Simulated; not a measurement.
# Converging the field response of a BaS (001) film, part 3 of 3

Aim: a convergence study of the equivalent conductor thickness of a BaS (001) film, with the cost of each setting.

Plane-wave DFT, PBE, built-in PAW (the session's first sound run).

So far, equivalent conductor thickness p/(ε₀AE) (Å): step 2 (run, setting first choice, PBE) 13.2; step 16 (run, box 30.8 Å (run 6), PBE) 13.3; step 17 (run, box 30.8 Å (run 7), PBE) 13.2; step 18 (single point, box 30.8 Å (run 6), PBE) 13.2; step 19 (LDA) 13.3.

### Step 20. Run, box 30.8 Å (run 9)

This step: plane-wave DFT, r2SCAN, built-in PAW.

The input, input.yaml:

```yaml
crystal:
  lattice:
    - [4.51841233, 0.0, 0.0]
    - [0.0, 4.51841233, 0.0]
    - [0.0, 0.0, 30.78]
  atoms:
    - { symbol: Ba, position: [0.5, 0.5, 0.2923976608] }
    - { symbol: S, position: [0.0, 0.0, 0.2923976608] }
    - { symbol: Ba, position: [0.0, 0.0, 0.3961988304] }
    - { symbol: S, position: [0.5, 0.5, 0.3961988304] }
    - { symbol: Ba, position: [0.5, 0.5, 0.5] }
    - { symbol: S, position: [0.0, 0.0, 0.5] }
    - { symbol: Ba, position: [0.0, 0.0, 0.6038011696] }
    - { symbol: S, position: [0.5, 0.5, 0.6038011696] }
    - { symbol: Ba, position: [0.5, 0.5, 0.7076023392] }
    - { symbol: S, position: [0.0, 0.0, 0.7076023392] }
kpoints:
  mp_grid: { grid: [6, 6, 1] }
hamiltonian:
  xc: r2scan
scf:
  occupations: { method: fixed }
  convergence: { dr2_threshold: 1.0e-10 }
efield:
  axis: 3
  dipole_correction: true
  ramp_position: 0.97
  ramp_width: 0.06
  amplitude: 0.1
output:
  write_potential: true
  write_density: true
  volumetric_format: npy
```

On the command line:

```console
$ dft run input.yaml --threads 4 --pin off --max-ram 6144MiB --backend cpu --events-out ev --progress --plain --runs-dir out
```

Numbers of over 12 decimals in the logs are rounded to 6 here.

The log of the run:

```text
[...]
Crystal: 10 atoms, lattice volume = 628.406 Å³
Basis set: ecut = 500 eV, 15965 PW (Γ), exchange–correlation on 144×144×900 points (64 copies of the dense FFT grid, shifted against one another)
Bands: 50, of which v1, the nominal top of the filled ones, is band 40 counted from 1 (39 counted from 0)
Symmetry: 8 space group operations
k-points: 10 of 36
[...]
k-point 0: bands = [... 36 lower, 0.7259, 0.7259, 0.9980, 0.9980, 3.3223, 3.6086, 3.9871, 4.1800, ... 6 higher]
  k-point 1: bands = [... 36 lower, 0.4549, 0.5368, 0.6323, 0.7294, 3.8735, 4.1394, 4.3826, 4.4879, ... 6 higher]
  k-point 2: bands = [... 36 lower, 0.1296, 0.2421, 0.2825, 0.5244, 4.8898, 5.2167, 5.2254, 5.4198, ... 6 higher]
  k-point 9: bands = [... 36 lower, 0.5170, 0.7520, 0.7520, 0.7998, 3.5073, 3.5073, 4.2147, 4.2147, ... 6 higher]
[key lines of the parts left out:]
SCF converged after 11 iterations
Free energy (F): -34374.718853 eV
Fermi energy:    0.998007 eV
Dipole field:    D = 0.042054 V/Å  (p = 0.146045 e·Å, saw-weighted, corrected)
```

Wall time 15 s (4 threads of Intel Xeon Platinum 8559C (Emerald Rapids), shared host); peak memory 2.2 GiB.

The dipole corresponds to a conductor 12.944 Å thick, -2.27 % from the first choice, at 1.9 times its CPU time.

### Step 21. Single point, box 30.8 Å (run 7)

This step: plane-wave DFT, PBE, norm-conserving.

Changes to input.yaml since step 20:

```diff
@@ -19,3 +19,4 @@
 hamiltonian:
-  xc: r2scan
+  xc: pbe
+  pseudopotentials: { kind: nc }
 scf:
```

The log of the run:

```text
[...]
Crystal: 10 atoms, lattice volume = 628.406 Å³
Basis set: ecut = 770 eV, 30495 PW (Γ)
Bands: 50, of which v1, the nominal top of the filled ones, is band 40 counted from 1 (39 counted from 0)
Symmetry: 8 space group operations
k-points: 10 of 36
[...]
k-point 0: bands = [... 36 lower, 0.9698, 0.9698, 1.2189, 1.2189, 3.2132, 3.4806, 3.8367, 3.8810, ... 6 higher]
  k-point 1: bands = [... 36 lower, 0.6962, 0.7473, 0.8604, 0.9476, 3.7511, 3.9964, 4.0944, 4.3221, ... 6 higher]
  k-point 2: bands = [... 36 lower, 0.3643, 0.4849, 0.5032, 0.7529, 4.5903, 4.9934, 5.0480, 5.1790, ... 6 higher]
  k-point 9: bands = [... 36 lower, 0.7571, 0.9740, 0.9740, 1.0332, 3.3915, 3.3915, 4.0633, 4.0633, ... 6 higher]
[key lines of the parts left out:]
SCF converged after 13 iterations
Free energy (F): -5325.264952 eV
Fermi energy:    1.218862 eV
Dipole field:    D = 0.043028 V/Å  (p = 0.149429 e·Å, saw-weighted, corrected)
```

The job ended after 19 s (4 threads; peak memory 2.2 GiB; 73 s of CPU time).

The dipole corresponds to a conductor 13.244 Å thick, -0.00 % from the first choice, at 2.4 times its CPU time.

### Step 22. Single point, box 30.8 Å (run 8)

This step: plane-wave DFT, PBE, JTH PAW.

Changes to input.yaml since step 21:

```diff
@@ -20,3 +20,3 @@
   xc: pbe
-  pseudopotentials: { kind: nc }
+  pseudopotentials: { kind: paw, source: jth }
 scf:
```

The log of the run:

```text
[...]
k-point 0: bands = [... 36 lower, 1.0519, 1.0519, 1.2958, 1.2958, 3.2133, 3.4874, 3.8504, 3.9108, ... 6 higher]
  k-point 1: bands = [... 36 lower, 0.7597, 0.7978, 0.9131, 1.0065, 3.7749, 4.0267, 4.1239, 4.3601, ... 6 higher]
  k-point 2: bands = [... 36 lower, 0.3881, 0.5214, 0.5398, 0.7898, 4.6178, 5.0316, 5.1109, 5.2381, ... 6 higher]
  k-point 9: bands = [... 36 lower, 0.8006, 1.0147, 1.0147, 1.0875, 3.3960, 3.3960, 4.0862, 4.0862, ... 6 higher]
[key lines of the parts left out:]
SCF converged after 13 iterations
Free energy (F): -34202.098154 eV
Fermi energy:    1.295822 eV
Dipole field:    D = 0.043221 V/Å  (p = 0.150096 e·Å, saw-weighted, corrected)
```

The job ended after 17 s (4 threads; peak memory 2.3 GiB; 66 s of CPU time).

The dipole corresponds to a conductor 13.303 Å thick, +0.44 % from the first choice, at 2.1 times its CPU time.

### Step 23. Comparing the runs

Times are for 4 threads of Intel Xeon Platinum 8559C (Emerald Rapids), shared host. The series side by side:

| no. | setting | equivalent conductor thickness p/(ε₀AE) (Å) | time | memory (GiB) |
| --- | --- | --- | --- | --- |
| 1 | first choice | 13.24 | 9.3 s | 1.2 |
| 2 | cutoff 250 eV | 13.24 | 3 s | 0.75 |
| 3 | cutoff 330 eV | 13.24 | 4.8 s | 0.92 |
| 4 | cutoff 600 eV | 13.25 | 12 s | 1.7 |
| 5 | mesh 1x1 | 14.79 | 0.98 s | 0.58 |
| 6 | mesh 2x2 | 13.44 | 1.8 s | 0.95 |
| 7 | mesh 3x3 | 13.26 | 2.7 s | 0.84 |
| 8 | mesh 12x12 | 13.24 | 21 s | 1.7 |
| 9 | vacuum 10 Å | 13.20 | 5.4 s | 0.96 |
| 10 | vacuum 14 Å | 13.24 | 6.2 s | 1.1 |
| 11 | vacuum 26 Å | 13.25 | 9.2 s | 1.4 |
| 12 | field 0.005 V/Å | 13.25 | 7 s | 1.2 |
| 13 | field 0.03 V/Å | 13.24 | 7.3 s | 1.2 |
| 14 | field 0.3 V/Å | 13.26 | 7.7 s | 1.2 |
| 15 | SCF threshold 1e-04 eV | 13.26 | 6.7 s | 1.2 |
| 16 | SCF threshold 1e-06 eV | 13.25 | 6.5 s | 1.2 |
| 17 | SCF threshold 1e-08 eV | 13.24 | 6.9 s | 1.2 |
| 18 | LDA, built-in PAW (420 eV) | 13.34 | 6.8 s | 1.1 |
| 19 | r2SCAN, built-in PAW (500 eV) | 12.94 | 15 s | 2.2 |
| 20 | PBE, norm-conserving (770 eV) | 13.24 | 19 s | 2.2 |
| 21 | PBE, JTH PAW (780 eV) | 13.30 | 17 s | 2.3 |

### Step 24. Outcome

| Property | Result |
| --- | --- |
| equivalent conductor thickness, first choice | 13.24 Å |
| equivalent conductor thickness, cutoff 600 eV | 13.25 Å |
| equivalent conductor thickness, mesh 1x1 | 14.79 Å |
| equivalent conductor thickness, mesh 2x2 | 13.44 Å |
| equivalent conductor thickness, vacuum 26 Å | 13.25 Å |
| equivalent conductor thickness, LDA, built-in PAW (420 eV) | 13.34 Å |
| equivalent conductor thickness, r2SCAN, built-in PAW (500 eV) | 12.94 Å |

**Reading.** The first choice gives 13.24 Å. Numerical settings off by more than 1 % against it: mesh 1x1 (+11.6 %) and mesh 2x2 (+1.4 %). The cheapest single change that stays within 0.5 % is mesh 3x3, at 32 % of the CPU time. Functionals and files move it by +0.7 % (LDA, built-in PAW (420 eV)), -2.3 % (r2SCAN, built-in PAW (500 eV)), under 0.1 % (PBE, norm-conserving (770 eV)) and +0.4 % (PBE, JTH PAW (780 eV)). The film is symmetric and its atoms are held, so the dipole is the electronic response to the field alone. Times of a few seconds on a shared host rank the settings only roughly. In 1 run of the series (vacuum 10 Å) the program warns that electrons reach the sawtooth's ramp, which makes dipole and work function less sure.

[Logs are printed without paths, hosts, clocks, repeated set-up lines and the standing remarks that a program may print on its own settings, such as how far it seeks lower states.]

[Hosts, paths, dates, database ids (printed as entryN), source tags and the programs' standing remarks are cut or masked in the printed files.]

[Maps of the electrostatic potential energy from the program leave out the sawtooth potential of an applied field or a dipole correction, so their vacuum need not be flat; planar profiles and work functions include it.]
